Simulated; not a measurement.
# A low-energy model for TcCl2 (1T sheet): bands, U and J

How strongly is the local Coulomb interaction screened in TcCl2 (1T sheet)?

Program: an electronic-structure code. Level of theory: non-magnetic PBEsol, then constrained RPA, plane waves, PAW. Results are calculated unless marked as measured.

Report form: the programs' logs are mostly left out.

### Step 1. The starting structure

The cell holds 3 atoms: 1 Tc and 2 Cl. Its edges and angles: a = 3.234 Å, b = 3.234 Å, c = 30.112 Å, α = 90.0°, β = 90.0°, γ = 120.0°. Vacuum lies along c.

The structure was relaxed with PBEsol. The structure was generated from a model, not taken from a measurement. At the settings of the band run the largest force is still 0.11 eV/Å. The runs that relaxed it are not among those shown. The program's search for lower electronic states was switched off, so nothing shows that the state found is the lowest. The default PAW set here is soft_2. Its files were made with PBE. The Coulomb interaction is cut off across the vacuum.

### Step 2. PBEsol bands and orbital weights

This step: DFT, PBEsol, plane waves, PAW.

The input, input.yaml:

```yaml
crystal:
  lattice:
    - [0.0, 2.28695638, 2.28695638]
    - [2.28695638, -2.28695638, 0.0]
    - [17.38503569, 17.38503569, -17.38503569]
  atoms:
    - { symbol: Tc, position: [0.0, 0.0, 0.3180797022] }
    - { symbol: Cl, position: [0.3333333333, 0.6666666667, 0.3689286205] }
    - { symbol: Cl, position: [0.6666666667, 0.3333333333, 0.2672307839] }
  periodic: [true, true, false]
kpoints:
  mp_grid: { grid: [9, 9, 1] }
  band_path:
    path:
      - [0.0, 0.0, 0.0]
      - [0.5, 0.0, 0.0]
      - [0.33333333, 0.33333333, 0.0]
      - [0.0, 0.0, 0.0]
    npoints: 10
hamiltonian:
  xc: pbesol
scf:
  occupations: { method: gaussian, width: 0.08 }
  n_extra_bands: 19
  max_iter: 150
  lower_state_search: "off"
output:
  eigenvalues: true
  forces: true
  stress: true
  fatbands: true
  write_density: true
  write_potential: true
  elf: true
  volumetric_format: npy
```

Started as:

```console
$ dft run input.yaml --threads 8 --pin off --max-ram 14745MiB --backend cpu --events-out ev --progress --plain --runs-dir out
```

The job ended after 5.3 s (8 threads of Arm Neoverse V2, shared host; peak memory 0.87 GiB).

The electronic bands at the labelled points (eV, zero at the Fermi level):

| point | band 12 | band 13 | band 14 | band 15 | band 16 | band 17 | band 18 | band 19 |
| --- | --- | --- | --- | --- | --- | --- | --- | --- |
| Γ | -3.98 | -2.10 | -1.79 | -1.79 | 0.59 | 0.59 | 2.79 | 3.37 |
| halfway | -4.75 | -2.51 | -0.94 | -0.76 | 0.53 | 0.72 | 4.29 | 4.55 |
| M | -4.93 | -3.11 | 0.04 | 0.26 | 1.00 | 1.97 | 3.88 | 4.49 |
| halfway | -5.76 | -2.18 | -0.24 | -0.02 | 0.74 | 1.80 | 5.02 | 5.15 |
| K | -6.35 | -0.84 | -0.84 | -0.67 | 1.19 | 1.19 | 5.57 | 6.80 |
| halfway | -5.14 | -1.88 | -1.60 | -0.23 | 0.38 | 0.99 | 4.70 | 4.91 |
| Γ | -3.98 | -2.10 | -1.79 | -1.79 | 0.59 | 0.59 | 2.79 | 3.37 |

Of the projections kept (Tc 4d, Cl 3p), the largest for each band there; the rest of the weight can lie on other orbitals:

| point | band 12 | band 13 | band 14 | band 15 | band 16 | band 17 | band 18 | band 19 |
| --- | --- | --- | --- | --- | --- | --- | --- | --- |
| Γ | Cl 3p 0.99 | Tc 4d 0.79 | Tc 4d 0.97 | Tc 4d 0.97 | Tc 4d 0.58 | Tc 4d 0.58 | Cl 3p 0.06 | - |
| M | Cl 3p 0.98 | Tc 4d 0.86 | Tc 4d 1.00 | Tc 4d 0.87 | Tc 4d 0.64 | Tc 4d 0.64 | Cl 3p 0.01 | Cl 3p 0.07 |
| K | Cl 3p 0.98 | Tc 4d 0.81 | Tc 4d 0.81 | Tc 4d 0.89 | Tc 4d 0.66 | Tc 4d 0.66 | Cl 3p 0.09 | Tc 4d 0.04 |
| Γ | Cl 3p 0.99 | Tc 4d 0.79 | Tc 4d 0.97 | Tc 4d 0.97 | Tc 4d 0.58 | Tc 4d 0.58 | Cl 3p 0.06 | - |

Electrostatic potential energy in the ca plane at fractional y = 0.333, with atoms of Cl within 0.2 Å of it. With pseudopotentials it is smooth inside the atoms' cores, unlike the true potential.

Ten even steps from '0' (-33 eV) to '9' (0 eV), each cell a mean:
```
99999999999999999973247778888999999999999999
99999999999999999720005889999999999999999999
99999999999999999700003899999999999999999999
99999999999999999830005889999999999999999999
99999999999999999974457778888899999999999999
99999999999999999998887656777789999999999999
99999999999999999999987544666789999999999999
99999999999999999998887656777889999999999999
```
Columns run along c (16.0 Å, from fractional 0.03 to 0.56 of the cell; values clipped at the 3rd and 97th percentile), rows up along a (3.2 Å). Atoms in or near the plane, at fractional coordinates: Cl at (0.27, 0.67).

Valence density in the ca plane at fractional y = 0.333, with atoms of Cl within 0.2 Å of it. It is the smooth field of the valence electrons, not physical close to the nuclei.

Ten even steps from '0' (0.0 e/Å³) to '9' (1.6 e/Å³), each cell a mean:
```
00000000000000000135753211111100000000000000
00000000000000000279895210000000000000000000
00000000000000000397396210000000000000000000
00000000000000000279994210000000000000000000
00000000000000000125642221111100000000000000
00000000000000000001112343233210000000000000
00000000000000000000012453334310000000000000
00000000000000000001122343223210000000000000
```
Columns run along c (16.0 Å, from fractional 0.03 to 0.56 of the cell), rows up along a (3.2 Å). Atoms in or near the plane, at fractional coordinates: Cl at (0.27, 0.67).

### Step 3. Constrained RPA: Tc t2g, bands v3 to v1, 6×6×1 mesh, medium accuracy

Constrained RPA screens the interaction with every transition except those inside the target bands, which a later many-body model would treat itself.

This step: constrained RPA on PBEsol, plane waves, PAW.

input.yaml, the sections that differ from step 2:

```yaml
kpoints:
  mp_grid: { grid: [9, 9, 1] }
output:
  crpa:
    kmesh: [6, 6, 1]
    target_bands: [v3, v1]
    projections: [{ species: Tc, l: d, shell: 4, orbitals: [dxz, dyz, dxy] }]
  local_orbitals:
    kmesh: [12, 12, 1]
    orbitals: [{ species: Tc, l: d, shell: 4, orbitals: [dxz, dyz, dxy] }]
    window: { bands: [v3, v1] }
    seedname: lo
# crystal, hamiltonian, scf: as in step 2
```

Run time: 54 s. Hardware: 8 threads; peak memory 2.6 GiB; 6.6 min of CPU time.

This step gave:

| Quantity | Value |
| --- | --- |
| U | 3.317 eV |
| U prime (inter-orbital) | 2.651 eV |
| J | 0.3084 eV |
| bare V | 12.19 eV |
| bare J | 0.4494 eV |
| stated bound on U | 0.01046 eV |
| U over bare V | 0.2722 |
| electrons in the window | 5.000 |
| head of the constrained inverse dielectric matrix | 0.6047 |
| least eigenvalue of the projection's overlap | 0.7302 |
| target functions | 3 |
| bands in the sums | 30 |
| r.m.s. miss of the model bands | 0.001170 eV |
| width of the target bands | 3.369 eV |
| weight of the projected orbitals in the window | 0.8594 |

On the Tc t2g shell, screening brings the on-site interaction from 12.2 eV down to U = 3.32 eV.

Kanamori averages over each shell's functions. Crpa shells, by row:

| site | element | shell | orbitals | U (eV) | U' (eV) | J (eV) | bare V (eV) | bare V' (eV) | bare J (eV) | bound on U (eV) |
| --- | --- | --- | --- | --- | --- | --- | --- | --- | --- | --- |
| 1 | Tc | 4D | 3 | 3.317 | 2.651 | 0.3084 | 12.19 | 11.24 | 0.4494 | 0.01046 |

Density-density elements U_iijj, eV. U matrix, by row:

| orbital | Tc1 dxz | Tc1 dyz | Tc1 dxy |
| --- | --- | --- | --- |
| Tc1 dxz | 3.317 | 2.651 | 2.651 |
| Tc1 dyz | 2.651 | 3.317 | 2.651 |
| Tc1 dxy | 2.651 | 2.651 | 3.317 |

Exchange elements U_ijji, eV. J matrix, by row:

| orbital | Tc1 dxz | Tc1 dyz | Tc1 dxy |
| --- | --- | --- | --- |
| Tc1 dxz | - | 0.308 | 0.308 |
| Tc1 dyz | 0.308 | - | 0.308 |
| Tc1 dxy | 0.308 | 0.308 | - |

Projected local orbitals of the target window. The electronic bands at the labelled points (eV, zero at the Fermi level; # counts the bands kept):

| point | #1 | #2 | #3 |
| --- | --- | --- | --- |
| Γ | -2.10 | -1.79 | -1.79 |
| halfway | -2.51 | -0.94 | -0.76 |
| M | -3.11 | 0.04 | 0.26 |
| halfway | -2.18 | -0.24 | -0.02 |
| K | -0.84 | -0.84 | -0.67 |
| halfway | -1.88 | -1.60 | -0.23 |
| Γ | -2.10 | -1.79 | -1.79 |

The same for Kohn-Sham, solved directly:

| point | #1 | #2 | #3 |
| --- | --- | --- | --- |
| Γ | -2.10 | -1.79 | -1.79 |
| M | -3.11 | 0.04 | 0.26 |
| K | -0.84 | -0.84 | -0.67 |
| Γ | -2.10 | -1.79 | -1.79 |

Onsite levels, by row:

| orbital | level less Fermi level (eV) |
| --- | --- |
| Tc1 dxz | -1.136 |
| Tc1 dyz | -1.136 |
| Tc1 dxy | -1.136 |

Largest distinct elements between sites. Hoppings, by row:

| from | to | cell | distance (Å) | t (eV) |
| --- | --- | --- | --- | --- |
| Tc1 dxz | Tc1 dxz | -1 -1 0 | 3.234 | -0.6395 |
| Tc1 dxy | Tc1 dxy | -1 -1 0 | 3.234 | 0.1423 |
| Tc1 dxy | Tc1 dxz | 1 1 0 | 3.234 | 0.0313 |
| Tc1 dxz | Tc1 dxz | -3 -3 0 | 9.703 | -0.0268 |
| Tc1 dxy | Tc1 dyz | 2 2 0 | 6.468 | 0.0118 |
| Tc1 dxy | Tc1 dxy | 2 1 0 | 5.602 | 0.0116 |
| Tc1 dxy | Tc1 dyz | 1 3 0 | 8.557 | -0.009 |
| Tc1 dxz | Tc1 dxy | 2 1 0 | 5.602 | -0.0087 |
| Tc1 dxz | Tc1 dxz | 2 2 0 | 6.468 | -0.006 |
| Tc1 dxy | Tc1 dxz | 1 3 0 | 8.557 | 0.0058 |
| Tc1 dxy | Tc1 dxy | 0 4 0 | 12.94 | -0.0055 |
| Tc1 dxy | Tc1 dxy | -1 -2 0 | 5.602 | 0.0048 |

### Step 4. Constrained RPA: Tc d, bands v3 to c2, 6×6×1 mesh, medium accuracy

input.yaml, the sections that differ from step 3:

```yaml
output:
  crpa:
    kmesh: [6, 6, 1]
    target_bands: [v3, c2]
    projections: [{ species: Tc, l: d, shell: 4 }]
  local_orbitals:
    kmesh: [12, 12, 1]
    orbitals: [{ species: Tc, l: d, shell: 4 }]
    window: { bands: [v3, c2] }
    seedname: lo
# crystal, kpoints, hamiltonian, scf: as in step 3
```

Elapsed: 96 s, on 8 threads; peak memory 2.9 GiB.

Numbers from this step:

```
U                                                 : 3.968 eV
U prime (inter-orbital)                           : 3.346 eV
J                                                 : 0.2881 eV
bare V                                            : 11.74 eV
bare J                                            : 0.3927 eV
stated bound on U                                 : 0.01184 eV
U over bare V                                     : 0.3379
electrons in the window                           : 5.000
head of the constrained inverse dielectric matrix : 0.6961
least eigenvalue of the projection's overlap      : 0.5770
target functions                                  : 5
bands in the sums                                 : 34
r.m.s. miss of the model bands                    : 8.00e-4 eV
width of the target bands                         : 5.077 eV
weight of the projected orbitals in the window    : 0.7720
```

On the Tc d shell, screening brings the on-site interaction from 11.7 eV down to U = 3.97 eV.

Kanamori averages over each shell's functions. Crpa shells, by row:

| site | element | shell | orbitals | U (eV) | U' (eV) | J (eV) | bare V (eV) | bare V' (eV) | bare J (eV) | bound on U (eV) |
| --- | --- | --- | --- | --- | --- | --- | --- | --- | --- | --- |
| 1 | Tc | 4D | 5 | 3.968 | 3.346 | 0.2881 | 11.74 | 10.86 | 0.3927 | 0.01184 |

Density-density elements U_iijj, eV. U matrix, by row:

| orbital | Tc1 dz2 | Tc1 dxz | Tc1 dyz | Tc1 dx2-y2 | Tc1 dxy |
| --- | --- | --- | --- | --- | --- |
| Tc1 dz2 | 3.724 | 3.417 | 3.417 | 3.074 | 3.199 |
| Tc1 dxz | 3.417 | 4.132 | 3.441 | 3.271 | 3.441 |
| Tc1 dyz | 3.417 | 3.441 | 4.132 | 3.271 | 3.441 |
| Tc1 dx2-y2 | 3.074 | 3.271 | 3.271 | 3.724 | 3.49 |
| Tc1 dxy | 3.199 | 3.441 | 3.441 | 3.49 | 4.132 |

Exchange elements U_ijji, eV. J matrix, by row:

| orbital | Tc1 dz2 | Tc1 dxz | Tc1 dyz | Tc1 dx2-y2 | Tc1 dxy |
| --- | --- | --- | --- | --- | --- |
| Tc1 dz2 | - | 0.23 | 0.23 | 0.325 | 0.322 |
| Tc1 dxz | 0.23 | - | 0.332 | 0.291 | 0.332 |
| Tc1 dyz | 0.23 | 0.332 | - | 0.291 | 0.332 |
| Tc1 dx2-y2 | 0.325 | 0.291 | 0.291 | - | 0.199 |
| Tc1 dxy | 0.322 | 0.332 | 0.332 | 0.199 | - |

Projected local orbitals of the target window. The electronic bands at the labelled points (eV, zero at the Fermi level; # counts the bands kept):

| point | #1 | #2 | #3 | #4 | #5 |
| --- | --- | --- | --- | --- | --- |
| Γ | -2.10 | -1.79 | -1.79 | 0.59 | 0.59 |
| halfway | -2.51 | -0.94 | -0.76 | 0.53 | 0.72 |
| M | -3.11 | 0.04 | 0.26 | 1.00 | 1.97 |
| halfway | -2.18 | -0.24 | -0.02 | 0.74 | 1.80 |
| K | -0.84 | -0.84 | -0.67 | 1.19 | 1.19 |
| halfway | -1.88 | -1.60 | -0.23 | 0.38 | 0.99 |
| Γ | -2.10 | -1.79 | -1.79 | 0.59 | 0.59 |

The same for Kohn-Sham, solved directly:

| point | #1 | #2 | #3 | #4 | #5 |
| --- | --- | --- | --- | --- | --- |
| Γ | -2.10 | -1.79 | -1.79 | 0.59 | 0.59 |
| M | -3.11 | 0.04 | 0.26 | 1.00 | 1.97 |
| K | -0.84 | -0.84 | -0.67 | 1.19 | 1.19 |
| Γ | -2.10 | -1.79 | -1.79 | 0.59 | 0.59 |

Onsite levels, by row:

| orbital | level less Fermi level (eV) |
| --- | --- |
| Tc1 dz2 | 0.9198 |
| Tc1 dxz | -1.115 |
| Tc1 dyz | -1.115 |
| Tc1 dx2-y2 | 0.9198 |
| Tc1 dxy | -1.115 |

Largest distinct elements between sites. Hoppings, by row:

| from | to | cell | distance (Å) | t (eV) |
| --- | --- | --- | --- | --- |
| Tc1 dxz | Tc1 dxz | -1 -1 0 | 3.234 | -0.646 |
| Tc1 dx2-y2 | Tc1 dx2-y2 | 0 -1 0 | 3.234 | -0.2528 |
| Tc1 dz2 | Tc1 dz2 | -1 -1 0 | 3.234 | -0.1853 |
| Tc1 dxy | Tc1 dxy | 1 1 0 | 3.234 | 0.1439 |
| Tc1 dx2-y2 | Tc1 dx2-y2 | 0 2 0 | 6.468 | 0.1249 |
| Tc1 dz2 | Tc1 dx2-y2 | 1 0 0 | 3.234 | -0.117 |
| Tc1 dz2 | Tc1 dz2 | -2 -2 0 | 6.468 | 0.0834 |
| Tc1 dxy | Tc1 dz2 | 0 -1 0 | 3.234 | 0.0745 |
| Tc1 dz2 | Tc1 dx2-y2 | 2 0 0 | 6.468 | 0.0719 |
| Tc1 dz2 | Tc1 dxy | -2 -1 0 | 5.602 | 0.0707 |
| Tc1 dyz | Tc1 dx2-y2 | -1 0 0 | 3.234 | -0.0645 |
| Tc1 dx2-y2 | Tc1 dxz | 1 -1 0 | 5.602 | 0.0613 |

### Step 5. Constrained RPA: Tc t2g + anion p, bands v9 to v1, 6×6×1 mesh, medium accuracy

input.yaml, the sections that differ from step 4:

```yaml
output:
  crpa:
    kmesh: [6, 6, 1]
    target_bands: [v9, v1]
    projections:
      - { species: Tc, l: d, shell: 4, orbitals: [dxz, dyz, dxy] }
      - { species: Cl, l: p, shell: 3 }
  local_orbitals:
    kmesh: [12, 12, 1]
    orbitals:
      - { species: Tc, l: d, shell: 4, orbitals: [dxz, dyz, dxy] }
      - { species: Cl, l: p, shell: 3 }
    window: { bands: [v9, v1] }
    seedname: lo
# crystal, kpoints, hamiltonian, scf: as in step 4
```

The job ended after 3.2 min (8 threads; peak memory 3 GiB).

Numbers from this step:

| Quantity | Value |
| --- | --- |
| U | 3.836 eV |
| U prime (inter-orbital) | 3.022 eV |
| J | 0.3802 eV |
| bare V | 14.03 eV |
| bare J | 0.5530 eV |
| stated bound on U | 0.01010 eV |
| U over bare V | 0.2734 |
| electrons in the window | 17.00 |
| head of the constrained inverse dielectric matrix | 0.6093 |
| least eigenvalue of the projection's overlap | 0.5847 |
| target functions | 9 |
| bands in the sums | 30 |
| r.m.s. miss of the model bands | 4.35e-4 eV |
| width of the target bands | 8.910 eV |
| weight of the projected orbitals in the window | 0.9631 |

On the Tc t2g shell, screening brings the on-site interaction from 14.0 eV down to U = 3.84 eV.

Kanamori averages over each shell's functions. Crpa shells, by row:

| site | element | shell | orbitals | U (eV) | U' (eV) | J (eV) | bare V (eV) | bare V' (eV) | bare J (eV) | bound on U (eV) |
| --- | --- | --- | --- | --- | --- | --- | --- | --- | --- | --- |
| 1 | Tc | 4D | 3 | 3.836 | 3.022 | 0.3802 | 14.03 | 12.89 | 0.553 | 0.0101 |
| 2 | Cl | 3P | 3 | 4.605 | 3.589 | 0.4289 | 13.29 | 11.68 | 0.669 | 0.01122 |
| 3 | Cl | 3P | 3 | 4.605 | 3.589 | 0.4289 | 13.29 | 11.68 | 0.669 | 0.01122 |

Projected local orbitals of the target window. Electronic bands along the path, in eV, zero at the Fermi level; # counts the bands kept:

| point | #6 | #7 | #8 | #9 |
| --- | --- | --- | --- | --- |
| Γ | -3.98 | -2.10 | -1.79 | -1.79 |
| halfway | -4.75 | -2.51 | -0.94 | -0.76 |
| M | -4.93 | -3.11 | 0.04 | 0.26 |
| halfway | -5.76 | -2.18 | -0.24 | -0.02 |
| K | -6.35 | -0.84 | -0.84 | -0.67 |
| halfway | -5.14 | -1.88 | -1.60 | -0.23 |
| Γ | -3.98 | -2.10 | -1.79 | -1.79 |

The same for Kohn-Sham, solved directly:

| point | #6 | #7 | #8 | #9 |
| --- | --- | --- | --- | --- |
| Γ | -3.98 | -2.10 | -1.79 | -1.79 |
| M | -4.93 | -3.11 | 0.04 | 0.26 |
| K | -6.35 | -0.84 | -0.84 | -0.67 |
| Γ | -3.98 | -2.10 | -1.79 | -1.79 |

[end of part 1 of 2]

[Paths, hosts, dates, memory and timing lines, banners, echoed tables and standing remarks are left out of the program output.]

[Logs are printed without paths, hosts, clocks, repeated set-up lines and the standing remarks that a program may print on its own settings, such as how far it seeks lower states.]

[Runs of the session that timed out or met a known fault of the program may be left out.]

[Hosts, paths, dates, database ids (printed as entryN), source tags and the programs' standing remarks are cut or masked in the printed files.]
